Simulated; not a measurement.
# honeycomb BeO on Os(0001): work function and capacitance, part 2 of 5

Aim: how a film of honeycomb BeO changes the work function of Os(0001), and how thick it looks to a field.

Plane-wave DFT, PBEsol-D3(BJ), built-in PAW.

So far, work function, upper face (eV): step 2 (the bare metal) 5.51.

### Step 3. Film on the metal, relaxed, 6 atoms, units 1

System of this step: 1 unit of honeycomb BeO on Os(0001). The cell holds 6 atoms: 4 Os, 1 O and 1 Be. Its edges and angles: a = 2.680 Å, b = 2.680 Å, c = 27.706 Å, α = 90.0°, β = 90.0°, γ = 120.0°. Regions: metal, 4 atoms (4 Os); film, 2 atoms (1 O and 1 Be). Vacuum lies along c.

The structure is relaxed first, because levels and dipoles at a surface follow the positions of the outer atoms.

input.yaml

```yaml
crystal:
  lattice:
    - [2.68, 0.0, 0.0]
    - [-1.34, 2.3209480821, 0.0]
    - [0.0, 0.0, 27.7056653321]
  atoms:
    - { symbol: Os, position: [0.33333333, 0.66666667, 0.3248433088] }
    - { symbol: Os, position: [0.0, 0.0, 0.4043176119] }
    - { symbol: Os, position: [0.33333333, 0.66666667, 0.483791915] }
    - { symbol: Os, position: [0.0, 0.0, 0.5632662181] }
    - { symbol: O, position: [0.33333334, 0.66666666, 0.6751566912] }
    - { symbol: Be, position: [0.0, 0.0, 0.6751566912] }
kpoints:
  mp_grid: { grid: [18, 18, 1] }
hamiltonian:
  xc: pbesol
  dispersion: d3bj
scf:
  occupations: { method: fermi_dirac, width: 0.1 }
  convergence: { dr2_threshold: 1.0e-09 }
efield:
  axis: 3
  dipole_correction: true
  ramp_position: 0.97
  ramp_width: 0.06
relax:
  f_tol: 0.005
  max_steps: 90
  constraints: [{ sites: [0, 1] }]
output:
  write_potential: true
  write_density: true
  volumetric_format: npy
```

Run with:

```console
$ dft run input.yaml --threads 4 --pin off --max-ram 12288MiB --backend cpu --events-out ev --progress --plain --runs-dir out
```

Numbers of over 12 decimals in the logs are rounded to 6 here.

Log:

```text
[...]
Crystal: 6 atoms, lattice volume = 172.333 Å³
Basis set: ecut = 420 eV, 3423 PW (Γ), exchange–correlation on 36×36×384 points (8 copies of the dense FFT grid, shifted against one another)
Bands: 44, of which v1, the nominal top of the filled ones, is band 36 counted from 1 (35 counted from 0)
Symmetry: 6 space group operations
[...]
k-points: 37 of 324 (time reversal used)
[...]
SCF iter   1: F=—  HF=-45657.585850 eV  |F-HF|=—  |Δ(HF+E_count)|=         —  Δρ=1.02e-2  dr2=2.79e0  ethr=1.77e-3  p=0.088 e·Å  D=9.22e-2 V/Å  ΔV_dip=-2.55 eV  dr2_dipole=1.20e0  V_vac-E_F(+/−)=2.97/5.52 eV  ⟨swp⟩=8.4  Hψ=7778  notcnv=0
[...]
SCF iter  10: F=-45657.532567 eV  HF=-45657.532567 eV  |F-HF|=3.97e-9  |Δ(HF+E_count)|=   1.71e-8  Δρ=3.68e-7  dr2=4.79e-10  ethr=1.39e-12  p=0.038 e·Å  D=3.96e-2 V/Å  ΔV_dip=-1.10 eV  dr2_dipole=6.66e-13  V_vac-E_F(+/−)=4.47/5.56 eV  ⟨swp⟩=9.9  Hψ=10897  notcnv=0
SCF 1 converged in 10 iterations: F = -45657.532567 eV  dr2 = 4.79e-10
[...]
relax step   1: F+E_penalty+E_count = -45657.53256738 eV  Δ(F+E_penalty+E_count) = +0.000e0 eV  max|allowed force component| = 1.520e0 eV/Å  Δτ_max = 0.0000 Å  (10 SCF iters, accepted)
[...]
SCF iter  10: F=-45657.619782 eV  HF=-45657.619782 eV  |F-HF|=2.47e-9  |Δ(HF+E_count)|=   1.54e-8  Δρ=5.88e-7  dr2=8.21e-10  ethr=1.39e-12  p=0.015 e·Å  D=1.59e-2 V/Å  ΔV_dip=-0.44 eV  dr2_dipole=2.45e-11  V_vac-E_F(+/−)=5.10/5.54 eV  ⟨swp⟩=8.3  Hψ=11637  notcnv=0
SCF 2 converged in 10 iterations: F = -45657.619782 eV  dr2 = 8.21e-10
[...]
relax step   2: F+E_penalty+E_count = -45657.61978228 eV  Δ(F+E_penalty+E_count) = -8.721e-2 eV  max|allowed force component| = 1.071e0 eV/Å  Δτ_max = 0.1987 Å  (10 SCF iters, accepted)
[...]
SCF iter  11: F=-45657.652799 eV  HF=-45657.652799 eV  |F-HF|=4.30e-9  |Δ(HF+E_count)|=   1.07e-8  Δρ=3.03e-7  dr2=4.69e-10  ethr=1.39e-12  p=0.016 e·Å  D=1.72e-2 V/Å  ΔV_dip=-0.48 eV  dr2_dipole=1.38e-12  V_vac-E_F(+/−)=5.08/5.55 eV  ⟨swp⟩=9.9  Hψ=10856  notcnv=0
SCF 3 converged in 11 iterations: F = -45657.652799 eV  dr2 = 4.69e-10
relax step   3: F+E_penalty+E_count = -45657.65279891 eV  Δ(F+E_penalty+E_count) = -3.302e-2 eV  max|allowed force component| = 7.333e-2 eV/Å  Δτ_max = 0.1910 Å  (11 SCF iters, accepted)
[...]
relax step   4: F+E_penalty+E_count = -45657.65390768 eV  Δ(F+E_penalty+E_count) = -1.109e-3 eV  max|allowed force component| = 3.143e-2 eV/Å  Δτ_max = 0.0835 Å  (9 SCF iters, accepted)
SCF iter   1: F=—  HF=-45657.654484 eV  |F-HF|=—  |Δ(HF+E_count)|=         —  Δρ=7.98e-4  dr2=1.96e-3  ethr=2.12e-5  p=0.021 e·Å  D=2.20e-2 V/Å  ΔV_dip=-0.61 eV  dr2_dipole=2.84e-5  V_vac-E_F(+/−)=4.95/5.56 eV  ⟨swp⟩=3.0  Hψ=3590  notcnv=0  defer=1
[...]
SCF iter   8: F=-45657.653992 eV  HF=-45657.653992 eV  |F-HF|=6.84e-10  |Δ(HF+E_count)|=   3.81e-9  Δρ=3.94e-7  dr2=4.11e-10  ethr=1.39e-12  p=0.019 e·Å  D=2.04e-2 V/Å  ΔV_dip=-0.56 eV  dr2_dipole=1.53e-11  V_vac-E_F(+/−)=4.99/5.56 eV  ⟨swp⟩=7.6  Hψ=11167  notcnv=0
SCF 5 converged in 8 iterations: F = -45657.653992 eV  dr2 = 4.11e-10
relax step   5: F+E_penalty+E_count = -45657.65399191 eV  Δ(F+E_penalty+E_count) = -8.422e-5 eV  max|allowed force component| = 2.570e-3 eV/Å  Δτ_max = 0.0130 Å  (8 SCF iters, accepted)
NSCF: frozen V_eff on 37 k-points
[...]
WARN: The output density's exchange-correlation potential varies sharply where the density is thin. Do not read a vacuum level from v_tot or v_xc, or from such a field of the output density. On a cell that repeats whose density bears no net charge and no dipole along the vacuum's axis use v_es (v_loc + v_h of the components); under efield.dipole_correction with no amplitude use v_es + v_field, which holds any externa [...]
SCF converged after 8 iterations
Free energy (F): -45657.653992 eV
[...]
Internal energy: -45657.548096 eV  (E = F + TS)
E sigma→0 (E₀):  -45657.601044 eV
Entropy (-TS):   -0.105896 eV (-17.649 meV/atom)
Fermi energy:    5.862684 eV
Dipole field:    D = 0.020374 V/Å  (p = 0.019403 e·Å, saw-weighted, corrected)
Work function:   Φ+ = 4.9923 eV   Φ− = 5.5569 eV
[...]
--- Forces (eV/Å), atoms counted from 1 ---
  atom   1  Os     0.00000000    -0.00000000     1.10924549
  atom   2  Os    -0.00000000     0.00000000    -1.10636186
  atom   3  Os     0.00000000    -0.00000000    -0.00257004
  atom   4  Os     0.00000000     0.00000000     0.00001816
  atom   5  O      0.00000000    -0.00000000    -0.00100036
  atom   6  Be     0.00000000    -0.00000000     0.00065902
  max |Σ_I F_I| component: 9.59e-6 eV/Å
--- Band table (eV; the first three rows and the last of 37) ---
  k-point 0: bands = [... 32 lower, 3.3748, 3.5871, 3.5871, 5.1138, 5.1138, 5.2122, 6.1468, 6.4212, ... 4 higher]
  k-point 1: bands = [... 32 lower, 3.4719, 3.5337, 3.6886, 4.9036, 5.0598, 5.1995, 5.6999, 6.3777, ... 4 higher]
  k-point 2: bands = [... 32 lower, 3.4874, 3.7418, 3.9807, 4.4502, 4.8748, 4.9693, 5.4249, 6.2709, ... 4 higher]
  k-point 36: bands = [... 32 lower, 3.9023, 4.2974, 5.0530, 6.7815, 6.8099, 6.8634, 7.5848, 7.6788, ... 4 higher]
--- Relaxed structure (5 steps of the walk, 5 accepted, 0 SCFs on fresh bases) ---
  F+E_penalty+E_count = -45657.65399191 eV   max|allowed force component| = 2.570e-3 eV/Å
  atoms:
    - { symbol: Os, position: [0.333333, 0.666667, 0.3248433088] }
    - { symbol: Os, position: [0.0, 0.0, 0.4043176119] }
    - { symbol: Os, position: [0.333333, 0.666667, 0.482115] }
    - { symbol: Os, position: [-7.126922355252613e-18, 0, 0.557889] }
    - { symbol: O, position: [0.333333, 0.666667, 0.680651] }
    - { symbol: Be, position: [6.073804444262705e-18, 0, 0.679740] }
```

Elapsed: 41 s, on 4 threads of Arm Neoverse V1, shared host; peak memory 0.59 GiB; 2.7 min of CPU time.

This run has no spin polarisation, although Os can carry a moment.

Relaxation path:

```csv
step,energy less that of the first step (eV),largest force component (eV/Å)
1,0.0000,1.5196
2,-0.0872,1.0710
3,-0.1202,0.0733
4,-0.1213,0.0314
5,-0.1214,0.0026
```

Forces are held to the 6 operations that the run works with; a distortion that breaks them can't arise in this run.

The atoms that moved most (Å):

```csv
atom,dx,dy,dz,length
O5,0.000,0.000,0.152,0.152
Os4,0.000,0.000,-0.149,0.149
Be6,0.000,0.000,0.127,0.127
Os3,0.000,0.000,-0.046,0.046
```

Final coordinates:

```xyz
6
Lattice="2.6800 0.0000 0.0000 -1.3400 2.3209 0.0000 0.0000 0.0000 27.7057" Properties=species:S:1:pos:R:3
Os    0.0000    1.5473    9.0000
Os    0.0000    0.0000   11.2019
Os    0.0000    1.5473   13.3573
Os    0.0000    0.0000   15.4567
O     0.0000    1.5473   18.8579
Be    0.0000    0.0000   18.8326
```

Numbers from this step:

```yaml
energy_at_zero_smearing: -45657.6010 eV
work_function_upper_face: 4.992 eV
work_function_lower_face: 5.557 eV
dipole_along_the_normal: 0.01940 e·Å
step_between_the_vacuum_levels: -0.5646 eV
```

Running mean over 2.202 and then 2.9 Å of the planar mean; the ramp of the sawtooth is left out. Electron's electrostatic potential energy less the Fermi level against z:

z (Å), electron's electrostatic potential energy less the Fermi level (eV) and a bar from the least value:
```
        4        5.6 ##############################
        5        5.5 ##############################
        6        5.0 #############################
        7        1.4 ########################
        8       -4.7 ##############
        9      -10.4 ######
       10      -13.0 ##
       11      -13.5 #
       12      -13.7 
       13      -14.0 
       14      -14.0 
       15      -12.7 ##
       16       -8.1 #########
       17       -4.2 ###############
       18       -2.6 ##################
       19       -2.5 ##################
       20        0.0 #####################
       21        3.4 ###########################
       22        4.9 #############################
       23        5.0 #############################
       24        5.0 #############################
```

The relaxation took 5 steps and lowered the energy by 0.12 eV; the largest force on the free atoms ends at 0.0026 eV/Å.

The work function is now 4.99 eV, -0.52 eV from the bare metal.

### Step 4. Single point, 6 atoms, units 1, field 0.1 V/Å

A sawtooth potential applies the field, turning back in the middle of the vacuum. With the dipole correction the typed value is the field outside the slab. The induced dipole is small, so the SCF threshold is tight.

input.yaml

```yaml
crystal:
  lattice:
    - [2.68, 0.0, 0.0]
    - [-1.34, 2.3209480821, 0.0]
    - [0.0, 0.0, 27.7056653321]
  atoms:
    - { symbol: Os, position: [0.3333333333, 0.6666666667, 0.3248433088] }
    - { symbol: Os, position: [0.0, 0.0, 0.4043176119] }
    - { symbol: Os, position: [0.3333333333, 0.6666666667, 0.4821146448] }
    - { symbol: Os, position: [0.0, 0.0, 0.5578886163] }
    - { symbol: O, position: [0.3333333333, 0.6666666667, 0.6806512363] }
    - { symbol: Be, position: [0.0, 0.0, 0.6797396654] }
kpoints:
  mp_grid: { grid: [18, 18, 1] }
hamiltonian:
  xc: pbesol
  dispersion: d3bj
scf:
  occupations: { method: fermi_dirac, width: 0.1 }
  convergence: { dr2_threshold: 1.0e-10 }
efield:
  axis: 3
  dipole_correction: true
  ramp_position: 0.9562
  ramp_width: 0.0748
  amplitude: 0.1
output:
  write_potential: true
  write_density: true
  volumetric_format: npy
```

Log:

```text
[...]
Crystal: 6 atoms, lattice volume = 172.333 Å³
Basis set: ecut = 420 eV, 3423 PW (Γ)
Bands: 44, of which v1, the nominal top of the filled ones, is band 36 counted from 1 (35 counted from 0)
Symmetry: 6 space group operations
[...]
k-points: 37 of 324 (time reversal used)
[...]
SCF iter   1: F=—  HF=-45660.583687 eV  |F-HF|=—  |Δ(HF+E_count)|=         —  Δρ=6.63e-2  dr2=1.03e1  ethr=3.10e-3  p=0.044 e·Å  D=4.63e-2 V/Å  ΔV_dip=-1.28 eV  dr2_dipole=3.71e-1  V_vac-E_F(+/−)=7.62/6.40 eV  ⟨swp⟩=9.8  Hψ=8019  notcnv=0
[...]
SCF iter  15: F=-45657.657974 eV  HF=-45657.657974 eV  |F-HF|=1.67e-10  |Δ(HF+E_count)|=  6.55e-11  Δρ=7.45e-8  dr2=2.81e-11  ethr=1.00e-12  p=0.061 e·Å  D=6.36e-2 V/Å  ΔV_dip=-1.76 eV  dr2_dipole=4.26e-12  V_vac-E_F(+/−)=5.65/4.92 eV  ⟨swp⟩=5.4  Hψ=5030  notcnv=0
SCF 1 converged in 15 iterations: F = -45657.657974 eV  dr2 = 2.81e-11
[...]
SCF converged after 15 iterations
Free energy (F): -45657.657974 eV
[...]
Internal energy: -45657.552038 eV  (E = F + TS)
E sigma→0 (E₀):  -45657.605006 eV
Entropy (-TS):   -0.105936 eV (-17.656 meV/atom)
Fermi energy:    5.831189 eV
Dipole field:    D = 0.063607 V/Å  (p = 0.060578 e·Å, saw-weighted, corrected)
Work function:   not extracted (applied field tilts the vacuum); planar V_es + V_field profile in the machine report
[...]
--- Band table (eV; the first three rows and the last of 37) ---
  k-point 0: bands = [... 32 lower, 3.3783, 3.5553, 3.5553, 5.0819, 5.0819, 5.1751, 6.1173, 6.3894, ... 4 higher]
  k-point 1: bands = [... 32 lower, 3.4401, 3.5028, 3.6568, 4.8704, 5.0280, 5.1628, 5.6722, 6.3459, ... 4 higher]
  k-point 2: bands = [... 32 lower, 3.4565, 3.7100, 3.9489, 4.4170, 4.8409, 4.9375, 5.3963, 6.2391, ... 4 higher]
  k-point 36: bands = [... 32 lower, 3.9268, 4.2656, 5.0211, 6.7478, 6.7799, 6.8316, 7.5533, 7.6466, ... 4 higher]
```

The job ended after 14 s (4 threads; peak memory 0.62 GiB; 54 s of CPU time).

In the SCF lines HF is the Harris–Foulkes energy and dr2 the Hartree energy of the density residual, in eV; the loop may stop once dr2 is under the threshold and the program's other checks hold. Hψ counts applications of the Hamiltonian.

Numbers from this step:

* energy at zero smearing: -45657.6050 eV
* dipole along the normal: 0.06058 e·Å

The dipole is 0.0606 e·Å.

### Step 5. Single point, 6 atoms, units 1, field -0.1 V/Å

Edit input.yaml of step 4 so:

```diff
@@ -25,3 +25,3 @@
   ramp_width: 0.0748
-  amplitude: 0.1
+  amplitude: -0.1
 output:
```

Log:

```text
[...]
Crystal: 6 atoms, lattice volume = 172.333 Å³
Basis set: ecut = 420 eV, 3423 PW (Γ)
Bands: 44, of which v1, the nominal top of the filled ones, is band 36 counted from 1 (35 counted from 0)
Symmetry: 6 space group operations
[...]
k-points: 37 of 324 (time reversal used)
[...]
SCF iter   1: F=—  HF=-45660.571312 eV  |F-HF|=—  |Δ(HF+E_count)|=         —  Δρ=6.62e-2  dr2=1.03e1  ethr=3.10e-3  p=-0.044 e·Å  D=-4.62e-2 V/Å  ΔV_dip=1.28 eV  dr2_dipole=3.61e-1  V_vac-E_F(+/−)=6.42/7.66 eV  ⟨swp⟩=9.9  Hψ=8090  notcnv=0
[...]
SCF iter  14: F=-45657.654091 eV  HF=-45657.654091 eV  |F-HF|=4.37e-11  |Δ(HF+E_count)|=  1.38e-10  Δρ=1.28e-7  dr2=3.53e-11  ethr=1.00e-12  p=-0.022 e·Å  D=-2.28e-2 V/Å  ΔV_dip=0.63 eV  dr2_dipole=6.70e-12  V_vac-E_F(+/−)=4.27/6.16 eV  ⟨swp⟩=5.7  Hψ=5040  notcnv=0
SCF 1 converged in 14 iterations: F = -45657.654091 eV  dr2 = 3.53e-11
[...]
SCF converged after 14 iterations
Free energy (F): -45657.654091 eV
[...]
Internal energy: -45657.548230 eV  (E = F + TS)
E sigma→0 (E₀):  -45657.601161 eV
Entropy (-TS):   -0.105861 eV (-17.643 meV/atom)
Fermi energy:    5.886579 eV
Dipole field:    D = -0.022818 V/Å  (p = -0.021731 e·Å, saw-weighted, corrected)
Work function:   not extracted (applied field tilts the vacuum); planar V_es + V_field profile in the machine report
[...]
--- Band table (eV; the first three rows and the last of 37) ---
  k-point 0: bands = [... 32 lower, 3.3982, 3.6113, 3.6113, 5.1380, 5.1380, 5.2411, 6.1692, 6.4454, ... 4 higher]
  k-point 1: bands = [... 32 lower, 3.4960, 3.5570, 3.7128, 4.9290, 5.0841, 5.2281, 5.7203, 6.4019, ... 4 higher]
  k-point 2: bands = [... 32 lower, 3.5107, 3.7659, 4.0049, 4.4756, 4.9011, 4.9935, 5.4460, 6.2951, ... 4 higher]
  k-point 36: bands = [... 32 lower, 3.8705, 4.3215, 5.0773, 6.8075, 6.8322, 6.8876, 7.6087, 7.7033, ... 4 higher]
```

Run time: 14 s. Hardware: 4 threads; peak memory 0.62 GiB; 56 s of CPU time.

Numbers from this step:

| Property | Result |
| --- | --- |
| energy at zero smearing | -45657.6012 eV |
| dipole along the normal | -0.02173 e·Å |

The dipole is -0.0217 e·Å.

### Step 6. Response with the atoms held

This step: plane-wave DFT, PBEsol-D3(BJ), built-in PAW; a film on a metal in a field, atoms held.

The two fields give this film's response with the atoms held: the electronic part.

This step gave:

```
equivalent conductor thickness p/(ε₀AE) : 11.97 Å
distance between the outer atoms        : 9.858 Å
vacuum-equivalent thickness             : -0.3930 Å
film thickness                          : 3.401 Å
```

Local field over the applied field, running mean. From the potentials at -0.1 and 0.1 V/Å; running mean over 2.202 and then 2.9 Å. The local field over applied field by z:

```csv
z (Å),local field over applied field
5,0.966
6,0.845
7,0.593
8,0.292
9,0.0828
10,0.00676
11,-6.6e-4
12,-0.00273
13,-0.00205
14,-6.3e-4
15,0.0237
16,0.0997
17,0.187
18,0.249
19,0.358
20,0.571
21,0.814
22,0.957
23,0.995
```

The induced electron density oscillates, so the rows of the table below give means over windows of 1 Å about each position, cut where the curve ends. Its maxima inside the range that stand out by 2 % of the span (Å: e/Å³ per V/Å): 7.6: 0.00387, 8.9: 6.0e-4, 10.8: 2.0e-4, 11.7: 2.3e-4, 13.3: 2.0e-4, 15.2: 4.9e-4, 15.9: 8.2e-4, 18.0: 0.00243, 19.0: 4.9e-4. Its minima: 8.7: -8.6e-4, 9.4: -4.7e-4, 11.3: -2.3e-4, 12.8: -2.1e-4, 13.9: -1.6e-4, 15.4: -4.2e-4, 16.6: -0.00286, 18.6: -7.5e-4, 19.6: -0.00411.

Electrons, planar mean, per unit field. The induced electron density by z; means over each step:

```csv
z (Å),induced electron density (e/Å³ per V/Å)
5,8.0e-5
6,5.6e-4
7,0.00247
8,0.00254
9,-1.6e-4
10,-1.5e-6
11,1.4e-5
12,7.2e-5
13,-2.4e-5
14,-7.0e-5
15,6.1e-5
16,-6.4e-4
17,-0.00162
18,0.00159
19,-8.3e-4
20,-0.00323
21,-7.3e-4
22,-8.3e-5
23,-7.9e-6
```

By hand: between -0.1 and 0.1 V/Å the dipole changes by 0.08231 e·Å, a slope of 0.4115 e·Å²/V. A perfect conductor of thickness t has p = ε₀AEt, so t = 180.95 × 0.4115 / 6.220 = 11.97 Å (e/ε₀ = 180.95 V·Å, A in Å²).

From the metal's top layer to the film's top atom it is 3.4 Å, gap included. Seen from far outside, the potential is that of a bare conductor whose surface lies 0.39 Å over the top atom: the vacuum-equivalent thickness, -0.39 Å.

[end of part 2 of 5]

[Logs are printed without paths, hosts, clocks, repeated set-up lines and the standing remarks that a program may print on its own settings, such as how far it seeks lower states.]

[Hosts, paths, dates, database ids (printed as entryN), source tags and the programs' standing remarks are cut or masked in the printed files.]

[Maps of the electrostatic potential energy from the program leave out the sawtooth potential of an applied field or a dipole correction, so their vacuum need not be flat; planar profiles and work functions include it.]
